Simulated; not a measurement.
# Ga2Se2 bilayer (AB) in a perpendicular field, part 2 of 4

Wanted: the out-of-plane response of the Ga2Se2 bilayer (AB). A positive field points along +c.

Plane-wave DFT, RPBE-D3(BJ), built-in PAW (the session's first sound run).

So far. Step 2 (Relaxation): The lattice constant a goes from 3.822 to 3.575 Å.

## Step 3: Single point, field 0

A sawtooth potential applies the field, turning back in the middle of the vacuum. With the dipole correction the typed value is the field outside the slab. The induced dipole is small, so the SCF threshold is tight.

The cell differs from the one that the last finished run ended in (c 48.276 → 30.194 Å).

input.yaml reads:

```yaml
crystal:
  lattice:
    - [3.574819691, 0.0, 0.0]
    - [-1.7874098455, 3.0958846663, 0.0]
    - [0.0, 0.0, 30.19434596]
  atoms:
    - { symbol: Se, position: [0.3333333333, 0.6666666667, 0.2980690495] }
    - { symbol: Ga, position: [0.0, 0.0, 0.3391765195] }
    - { symbol: Ga, position: [0.0, 0.0, 0.4180362492] }
    - { symbol: Se, position: [0.3333333333, 0.6666666667, 0.4589850274] }
    - { symbol: Se, position: [0.6666666667, 0.3333333333, 0.5408132579] }
    - { symbol: Ga, position: [0.3333333333, 0.6666666667, 0.5819501456] }
    - { symbol: Ga, position: [0.3333333333, 0.6666666667, 0.6608223375] }
    - { symbol: Se, position: [0.6666666667, 0.3333333333, 0.7019309505] }
kpoints:
  mp_grid: { grid: [12, 12, 1] }
  band_path:
    path: [[0, 0, 0], [0.5, 0, 0], [0.33333333, 0.33333333, 0], [0, 0, 0]]
    npoints: 16
hamiltonian:
  xc: rpbe
  dispersion: d3bj
scf:
  occupations: { method: fermi_dirac, width: 0.02585 }
  convergence: { dr2_threshold: 1.0e-10 }
efield:
  axis: 3
  dipole_correction: true
  ramp_position: 0.97
  ramp_width: 0.06
  amplitude: 0
output:
  dos: { projected: true, e_range: [-6, 5] }
  bader: true
  write_potential: true
  write_density: true
  volumetric_format: npy
  elf: true
```

Run with:

```sh
dft run input.yaml --threads 8 --pin off --max-ram 12288MiB --backend cpu --events-out ev --progress --plain --runs-dir out
```

Numbers of over 12 decimals in the logs are rounded to 6 here.

The log of the run:

```text
[...]
Crystal: 8 atoms, lattice volume = 334.168 Å³
Basis set: ecut = 420 eV, 6443 PW (Γ)
Bands: 70, of which v1, the nominal top of the filled ones, is band 58 counted from 1 (57 counted from 0)
Symmetry: 6 space group operations
[...]
k-points: 19 of 144 (time reversal used)
[...]
SCF iter   1: F=—  HF=-37069.503830 eV  |F-HF|=—  |Δ(HF+E_count)|=         —  Δρ=2.05e-3  dr2=1.72e-2  ethr=1.77e-3  p=-0.005 e·Å  D=-2.71e-3 V/Å  ΔV_dip=0.08 eV  dr2_dipole=3.02e-3  V_vac-E_F(+/−)=4.52/4.44 eV  ⟨swp⟩=7.1  Hψ=5578  notcnv=0  defer=9
efield: sawtooth ramp at fractional position 0.9700 (set: `efield.ramp_position`, or a place that a band, a saddle search or an elastic batch's reference lends), width 0.0600; the density the first Hamiltonian is built on has a dipole p = -0.005 e·Å; the dipole correction subtracts the counter field D = -2.71e-3 V/Å, which shifts the + side's vacuum level by +0.08 eV against the − side's; the planar-averaged density in the ramp window peaks in size at 1.7e-5 e/Å³
[...]
SCF iter   2: F=—  HF=-37069.502233 eV  |F-HF|=—  |Δ(HF+E_count)|=   1.60e-3  Δρ=9.40e-4  dr2=1.21e-2  ethr=1.48e-5  p=0.018 e·Å  D=9.61e-3 V/Å  ΔV_dip=-0.29 eV  dr2_dipole=5.65e-3  V_vac-E_F(+/−)=4.28/4.57 eV  ⟨swp⟩=2.4  Hψ=2490  notcnv=0  defer=138
[...]
SCF iter  14: F=-37069.501228 eV  HF=-37069.501228 eV  |F-HF|=1.09e-10  |Δ(HF+E_count)|=  2.18e-11  Δρ=7.27e-8  dr2=5.52e-11  ethr=1.00e-12  p=0.005 e·Å  D=2.84e-3 V/Å  ΔV_dip=-0.09 eV  dr2_dipole=2.83e-11  V_vac-E_F(+/−)=4.29/4.38 eV  ⟨swp⟩=1.8  Hψ=3047  notcnv=0
SCF 1 converged in 14 iterations: F = -37069.501228 eV  dr2 = 5.52e-11
[...]
NSCF: frozen V_eff on 49 k-points
efield: sawtooth ramp at fractional position 0.9700 (kept from the solve that this one continues, or follows in the run), width 0.0600; the density the first Hamiltonian is built on has a dipole p = 0.005 e·Å; the dipole correction subtracts the counter field D = 2.84e-3 V/Å, which shifts the + side's vacuum level by -0.09 eV against the − side's; the planar-averaged density in the ramp window peaks in size at 8.6e-6 e/Å³
WARN: The output density's exchange-correlation potential varies sharply where the density is thin. Do not read a vacuum level from v_tot or v_xc, or from such a field of the output density. On a cell that repeats whose density bears no net charge and no dipole along the vacuum's axis use v_es (v_loc + v_h of the components); under efield.dipole_correction with no amplitude use v_es + v_field, which holds any externa [...]
SCF converged after 14 iterations
Free energy (F): -37069.501228 eV
[...]
Internal energy: -37069.501228 eV  (E = F + TS)
E sigma→0 (E₀):  -37069.501228 eV
Fermi energy:    2.848618 eV
Dipole field:    D = 0.002830 V/Å  (p = 0.005225 e·Å, saw-weighted, corrected)
Work function:   Φ+ = 4.2929 eV   Φ− = 4.3784 eV
Levels:          The Fermi level and band energies are counted from a zero that moves with the ramp; work functions are not
[...]
--- Band table (eV; the first three rows and the last of 19) ---
  k-point 0: bands = [... 54 lower, 1.5438, 1.6264, 1.6264, 1.9023, 4.4277, 5.1595, 5.6156, 5.6342, ... 8 higher]
  k-point 1: bands = [... 54 lower, 1.3341, 1.4138, 1.5137, 2.0486, 4.9211, 5.4522, 5.8924, 6.0485, ... 8 higher]
  k-point 2: bands = [... 54 lower, 1.0015, 1.0810, 1.2280, 1.9742, 5.1910, 5.3491, 5.4899, 5.8569, ... 8 higher]
  k-point 18: bands = [... 54 lower, -0.3673, -0.2256, -0.1108, 0.2697, 3.6077, 3.9261, 5.1124, 5.1275, ... 8 higher]
--- Bader charges: 8 sites ---
  site symbol  charge [e]  shift [e]
     0     Se     -0.6897     0.0019
     1     Ga      0.6905     0.0019
     2     Ga      0.6745     0.0019
     3     Se     -0.6799     0.0019
     4     Se     -0.6721     0.0018
     5     Ga      0.6748     0.0018
     6     Ga      0.6921     0.0019
     7     Se     -0.6900     0.0019
  estimated error of the sums over rays = 3.4e-4 e
```

It took 27 s on 8 threads of Arm Neoverse V2, shared host; peak memory 1.8 GiB.

In the SCF lines HF is the Harris–Foulkes energy and dr2 the Hartree energy of the density residual, in eV; the loop may stop once dr2 is under the threshold and the program's other checks hold. Hψ counts applications of the Hamiltonian.

This step gave:

```
gap on the k-mesh                  : 1.559 eV
dipole along the normal            : 0.005225 e·Å
gap along the path                 : 1.542 eV
smallest direct gap along the path : 2.525 eV
step between the vacuum levels     : -0.08544 eV
ionisation energy, upper face      : 5.076 eV
electron affinity, upper face      : 3.534 eV
ionisation energy, lower face      : 5.161 eV
gap, the smaller of path and mesh  : 1.542 eV
```

Running mean over a fixed 2.7 Å (it still follows the layers) of the planar mean; the ramp of the sawtooth is left out. Table of electron's electrostatic potential energy less the Fermi level by z:

| z (Å) | electron's electrostatic potential energy less the Fermi level (eV) |
| --- | --- |
| 4 | 4.38 |
| 5 | 4.38 |
| 6 | 4.33 |
| 7 | 3.55 |
| 8 | 0.313 |
| 9 | -3.82 |
| 10 | -4.84 |
| 11 | -3.22 |
| 12 | -3.41 |
| 13 | -5.17 |
| 14 | -3.78 |
| 15 | -2.19 |
| 16 | -3.34 |
| 17 | -5.41 |
| 18 | -3.75 |
| 19 | -3.16 |
| 20 | -4.56 |
| 21 | -4.55 |
| 22 | -0.591 |
| 23 | 2.96 |
| 24 | 4.21 |
| 25 | 4.29 |
| 26 | 4.29 |

The density of states has structure finer than the step of the table below, so its rows give means over 0.25 eV, whole bins alone (the curve runs from -6 to 2.74 eV). Peaks (eV: height): -4.650: 9.90, -3.460: 9.29, -3.240: 9.89, -3.050: 11.5, -2.720: 10.0, -1.780: 9.11, 2.300: 8.02.

Table of density of states by energy, zero at the Fermi level of the run, which the smearing sets inside the gap; means over each step:

energy (eV), density of states (states/eV a cell) and a bar:
```
    -5.75        1.5 #####
    -5.50        3.9 ##############
    -5.25        4.1 ##############
    -5.00        2.3 ########
    -4.75        5.3 ###################
    -4.50        3.0 ###########
    -4.25        3.5 ############
    -4.00        5.4 ###################
    -3.75        5.0 ##################
    -3.50        4.8 #################
    -3.25        6.5 #######################
    -3.00        7.0 #########################
    -2.75        8.5 ##############################
    -2.50        6.6 #######################
    -2.25        4.9 #################
    -2.00        4.4 ###############
    -1.75        4.7 #################
    -1.50        1.9 #######
    -1.25        0.9 ###
    -1.00        0.8 ###
    -0.75        0.5 ##
    -0.50        0.0 
    -0.25        0.0 
     0.00        0.0 
     0.25        0.0 
     0.50        0.0 
     0.75        0.2 #
     1.00        2.2 ########
     1.25        3.5 ############
     1.50        3.0 ###########
     1.75        3.7 #############
     2.00        4.6 ################
     2.25        5.6 ####################
     2.50        3.9 ##############
```

Projected DOS per atom over height of the atomic layer and energy from the Fermi level. Layers: Se Ga Ga Se Se Ga Ga Se from below.

Ten even steps from '0' (0.00 states/eV) to '9' (1.48 states/eV), each cell a mean:
```
23322332
35532442
23322332
22322332
00101211
00000000
00000000
00000000
00000000
00011000
20021001
51244215
52265225
93398439
92367329
72255227
62145127
42144125
53243224
11134212
21266212
10011001
```
Columns: height of the atomic layer (Å) from 9 to 21.2 (not evenly spaced); rows upwards: energy from the Fermi level (eV) from -5.96 to 2.68.

The electronic bands at the labelled points (eV, zero at the Fermi level of the run, which the smearing sets inside the gap):

| point | band 55 | band 56 | band 57 | band 58 | band 59 | band 60 | band 61 | band 62 |
| --- | --- | --- | --- | --- | --- | --- | --- | --- |
| Γ | -1.30 | -1.22 | -1.22 | -0.95 | 1.58 | 2.31 | 2.77 | 2.79 |
| halfway | -2.16 | -1.97 | -1.84 | -1.30 | 1.63 | 1.90 | 2.28 | 2.63 |
| M | -2.81 | -2.81 | -2.61 | -2.58 | 0.82 | 0.88 | 1.56 | 1.79 |
| halfway | -3.31 | -3.12 | -2.73 | -2.47 | 1.20 | 1.42 | 1.81 | 2.24 |
| K | -3.22 | -3.07 | -2.96 | -2.58 | 0.76 | 1.08 | 2.26 | 2.28 |
| halfway | -2.90 | -2.85 | -1.78 | -1.39 | 2.24 | 2.31 | 2.58 | 3.05 |
| Γ | -1.30 | -1.22 | -1.22 | -0.95 | 1.58 | 2.31 | 2.77 | 2.79 |

Valence density in the ca plane at fractional y = 0.667, with atoms of Se and Ga within 0.2 Å of it. It is the smooth field of the valence electrons, not physical close to the nuclei.

Values in e/Å³, 5 rows by 16 columns, each cell a mean:
```
 0  0  0  0  0  0  0  0  0  0  0  0  0  0  0  0
 0  0  0  0  0  0  0  0  0  0  0  0  0  0  0  0
 0  0  0  0  0  0  1  7  1  0  0  1  7  0  0  3
 0  0  0  0  0  0  1 16  1  0  0  2 15  0  0  6
 0  0  0  0  0  0  0  1  0  0  0  0  1  0  0  0
```
Columns run along c (16.0 Å, from fractional 0.05 to 0.58 of the cell), rows up along a (3.6 Å). Atoms in or near the plane, at fractional coordinates: Se at (0.30, 0.33), Se at (0.46, 0.33), Ga at (0.58, 0.33).

Electrostatic potential energy in the ca plane at fractional y = 0.667, with atoms of Se and Ga within 0.2 Å of it. With pseudopotentials it is smooth inside the atoms' cores, unlike the true potential.

Ten even steps from '0' (-18 eV) to '9' (7 eV), each cell a mean:
```
99999999999999999999887667887666788999876678
99999999999999999999887557887656788999865578
99999999999999999998777677888767778899877777
99999999999999999974226788898877422589988753
99999999999999999821211689999884022058998510
99999999999999999613540589999972155228997400
99999999999999999712430589999973144138998500
99999999999999999851003788999886100268988630
99999999999999999987567778888777656789887776
```
Columns run along c (16.0 Å, from fractional 0.05 to 0.58 of the cell; values clipped at the 3rd and 97th percentile), rows up along a (3.6 Å). Atoms in or near the plane, at fractional coordinates: Se at (0.30, 0.33), Se at (0.46, 0.33), Ga at (0.58, 0.33).

ELF in the ca plane at fractional y = 0.667, with atoms of Se and Ga within 0.2 Å of it. It is the smooth field of the valence electrons, not physical close to the nuclei.

Ten even steps from '0' (0.00) to '9' (0.88), each cell a mean:
```
00000000000000000112343223554323333101578775
00000000000000000001122223564322221002688775
00000000000000001345665323443334565411467765
00000000000000136888888642112247888862135543
00000000000001368998678741001257867995012221
00000000000001479996237741000257623897101210
00000000000001469997347741000257735896101220
00000000000001257999888742111257888983123432
00000000000000024678887532333335787631256753
```
Columns run along c (16.0 Å, from fractional 0.05 to 0.58 of the cell), rows up along a (3.6 Å). Atoms in or near the plane, at fractional coordinates: Se at (0.30, 0.33), Se at (0.46, 0.33), Ga at (0.58, 0.33).

The gap is 1.54 eV, with the valence edge 5.08 eV and the conduction edge 3.53 eV under the upper vacuum level.

## Step 4: Atoms held, field 0.1 V/Å

Changes to input.yaml since step 3:

```diff
@@ -30,6 +30,4 @@
   ramp_width: 0.06
-  amplitude: 0
+  amplitude: 0.1
 output:
-  dos: { projected: true, e_range: [-6, 5] }
-  bader: true
   write_potential: true
@@ -37,2 +35 @@
   volumetric_format: npy
-  elf: true
```

The log of the run:

```text
[...]
Crystal: 8 atoms, lattice volume = 334.168 Å³
Basis set: ecut = 420 eV, 6443 PW (Γ)
Bands: 70, of which v1, the nominal top of the filled ones, is band 58 counted from 1 (57 counted from 0)
Symmetry: 6 space group operations
[...]
k-points: 19 of 144 (time reversal used)
[...]
k-point 0: bands = [... 54 lower, 1.5435, 1.6118, 1.6118, 1.9018, 4.4245, 5.1671, 5.6055, 5.6347, ... 8 higher]
  k-point 1: bands = [... 54 lower, 1.3481, 1.4060, 1.5043, 2.0475, 4.9190, 5.4525, 5.9021, 6.0345, ... 8 higher]
  k-point 2: bands = [... 54 lower, 1.0051, 1.0692, 1.2224, 1.9719, 5.2002, 5.3615, 5.4609, 5.8616, ... 8 higher]
  k-point 18: bands = [... 54 lower, -0.4026, -0.2608, -0.0750, 0.2729, 3.6360, 3.8911, 5.1056, 5.1382, ... 8 higher]
[key lines of the parts left out:]
SCF converged after 17 iterations
Free energy (F): -37069.505880 eV
Fermi energy:    2.859842 eV
Dipole field:    D = 0.047544 V/Å  (p = 0.087801 e·Å, saw-weighted, corrected)
```

Wall time 17 s (8 threads); peak memory 1.6 GiB; 2.2 min of CPU time.

The dipole is 0.0878 e·Å, 0.0826 e·Å from its value without field, and the gap 1.572 eV.

## Step 5: Single point, field -0.1 V/Å

Changes to input.yaml since step 4:

```diff
@@ -30,3 +30,3 @@
   ramp_width: 0.06
-  amplitude: 0.1
+  amplitude: -0.1
 output:
```

The log of the run:

```text
[...]
Crystal: 8 atoms, lattice volume = 334.168 Å³
Basis set: ecut = 420 eV, 6443 PW (Γ)
Bands: 70, of which v1, the nominal top of the filled ones, is band 58 counted from 1 (57 counted from 0)
Symmetry: 6 space group operations
[...]
k-points: 19 of 144 (time reversal used)
[...]
k-point 0: bands = [... 54 lower, 1.5523, 1.6625, 1.6625, 1.9036, 4.4235, 5.1475, 5.6081, 5.6555, ... 8 higher]
  k-point 1: bands = [... 54 lower, 1.2912, 1.4325, 1.5404, 2.0506, 4.9117, 5.4517, 5.8740, 6.0700, ... 8 higher]
  k-point 2: bands = [... 54 lower, 0.9986, 1.1091, 1.2437, 1.9777, 5.1667, 5.3374, 5.5200, 5.8564, ... 8 higher]
  k-point 18: bands = [... 54 lower, -0.3343, -0.1911, -0.1458, 0.2692, 3.5779, 3.9599, 5.0844, 5.1482, ... 8 higher]
[key lines of the parts left out:]
SCF converged after 16 iterations
Free energy (F): -37069.504833 eV
Fermi energy:    2.835884 eV
Dipole field:    D = -0.041881 V/Å  (p = -0.077342 e·Å, saw-weighted, corrected)
```

Run time: 17 s. Hardware: 8 threads; peak memory 1.6 GiB.

The dipole is -0.0773 e·Å, -0.0826 e·Å from its value without field, and the gap 1.510 eV.

## Step 6: Atoms held, field 0.2 V/Å

Changes to input.yaml since step 5:

```diff
@@ -30,3 +30,3 @@
   ramp_width: 0.06
-  amplitude: -0.1
+  amplitude: 0.2
 output:
```

The log of the run:

```text
[...]
Crystal: 8 atoms, lattice volume = 334.168 Å³
Basis set: ecut = 420 eV, 6443 PW (Γ)
Bands: 70, of which v1, the nominal top of the filled ones, is band 58 counted from 1 (57 counted from 0)
Symmetry: 6 space group operations
[...]
k-points: 19 of 144 (time reversal used)
[...]
k-point 0: bands = [... 54 lower, 1.5518, 1.6303, 1.6303, 1.9023, 4.4139, 5.1691, 5.5875, 5.6474, ... 8 higher]
  k-point 1: bands = [... 54 lower, 1.3149, 1.4248, 1.5145, 2.0471, 4.9050, 5.4521, 5.8975, 6.0310, ... 8 higher]
  k-point 2: bands = [... 54 lower, 1.0035, 1.0932, 1.2269, 1.9706, 5.1914, 5.3729, 5.4370, 5.8701, ... 8 higher]
  k-point 18: bands = [... 54 lower, -0.4396, -0.2969, -0.0384, 0.2782, 3.6628, 3.8551, 5.0827, 5.1618, ... 8 higher]
[key lines of the parts left out:]
SCF converged after 16 iterations
Free energy (F): -37069.518790 eV
Fermi energy:    2.868084 eV
Dipole field:    D = 0.092271 V/Å  (p = 0.170400 e·Å, saw-weighted, corrected)
```

Run time: 17 s. Hardware: 8 threads; peak memory 1.6 GiB; 2.2 min of CPU time.

The dipole is 0.170 e·Å, 0.165 e·Å from its value without field, and the gap 1.599 eV.

## Step 7: Atoms held, field -0.2 V/Å

Changes to input.yaml since step 6:

```diff
@@ -30,3 +30,3 @@
   ramp_width: 0.06
-  amplitude: 0.2
+  amplitude: -0.2
 output:
```

The log of the run:

```text
[...]
Crystal: 8 atoms, lattice volume = 334.168 Å³
Basis set: ecut = 420 eV, 6443 PW (Γ)
Bands: 70, of which v1, the nominal top of the filled ones, is band 58 counted from 1 (57 counted from 0)
Symmetry: 6 space group operations
[...]
k-points: 19 of 144 (time reversal used)
[...]
k-point 0: bands = [... 54 lower, 1.5591, 1.7070, 1.7070, 1.9059, 4.4118, 5.1309, 5.5998, 5.6812, ... 8 higher]
  k-point 1: bands = [... 54 lower, 1.2422, 1.4447, 1.5788, 2.0532, 4.8905, 5.4494, 5.8515, 6.0853, ... 8 higher]
  k-point 2: bands = [... 54 lower, 0.9945, 1.1316, 1.2702, 1.9823, 5.1304, 5.3241, 5.5494, 5.8600, ... 8 higher]
  k-point 18: bands = [... 54 lower, -0.3040, -0.1798, -0.1574, 0.2717, 3.5467, 3.9926, 5.0544, 5.1675, ... 8 higher]
[key lines of the parts left out:]
SCF converged after 16 iterations
Free energy (F): -37069.516696 eV
Fermi energy:    2.822341 eV
Dipole field:    D = -0.086606 V/Å  (p = -0.159937 e·Å, saw-weighted, corrected)
```

It took 17 s on 8 threads; peak memory 1.6 GiB; 2.2 min of CPU time.

The dipole is -0.160 e·Å, -0.165 e·Å from its value without field, and the gap 1.476 eV.

## Step 8: Single point, field 0.35 V/Å

Changes to input.yaml since step 7:

```diff
@@ -30,4 +30,6 @@
   ramp_width: 0.06
-  amplitude: -0.2
+  amplitude: 0.35
 output:
+  dos: { projected: true, e_range: [-6, 5] }
+  bader: true
   write_potential: true
@@ -35 +37,2 @@
   volumetric_format: npy
+  elf: true
```

The log of the run:

```text
[...]
Crystal: 8 atoms, lattice volume = 334.168 Å³
Basis set: ecut = 420 eV, 6443 PW (Γ)
Bands: 70, of which v1, the nominal top of the filled ones, is band 58 counted from 1 (57 counted from 0)
Symmetry: 6 space group operations
[...]
k-points: 19 of 144 (time reversal used)
[...]
--- Bader charges: 8 sites ---
  site symbol  charge [e]  shift [e]
     0     Se     -0.7090     0.0018
     1     Ga      0.6862     0.0018
     2     Ga      0.6775     0.0019
     3     Se     -0.6705     0.0019
     4     Se     -0.6811     0.0018
     5     Ga      0.6713     0.0018
     6     Ga      0.6962     0.0019
     7     Se     -0.6705     0.0019
  estimated error of the sums over rays = 3.5e-4 e
[key lines of the parts left out:]
SCF converged after 16 iterations
Free energy (F): -37069.553645 eV
Fermi energy:    2.870680 eV
Dipole field:    D = 0.159394 V/Å  (p = 0.294357 e·Å, saw-weighted, corrected)
```

Run time: 28 s. Hardware: 8 threads; peak memory 1.8 GiB.

The dipole is 0.294 e·Å, 0.289 e·Å from its value without field, and the gap 1.610 eV.

(Continued in part 3 of 4.)

[Logs are printed without paths, hosts, clocks, repeated set-up lines and the standing remarks that a program may print on its own settings, such as how far it seeks lower states.]

[Hosts, paths, dates, database ids (printed as entryN), source tags and the programs' standing remarks are cut or masked in the printed files.]

[Maps of the electrostatic potential energy from the program leave out the sawtooth potential of an applied field or a dipole correction, so their vacuum need not be flat; planar profiles and work functions include it.]
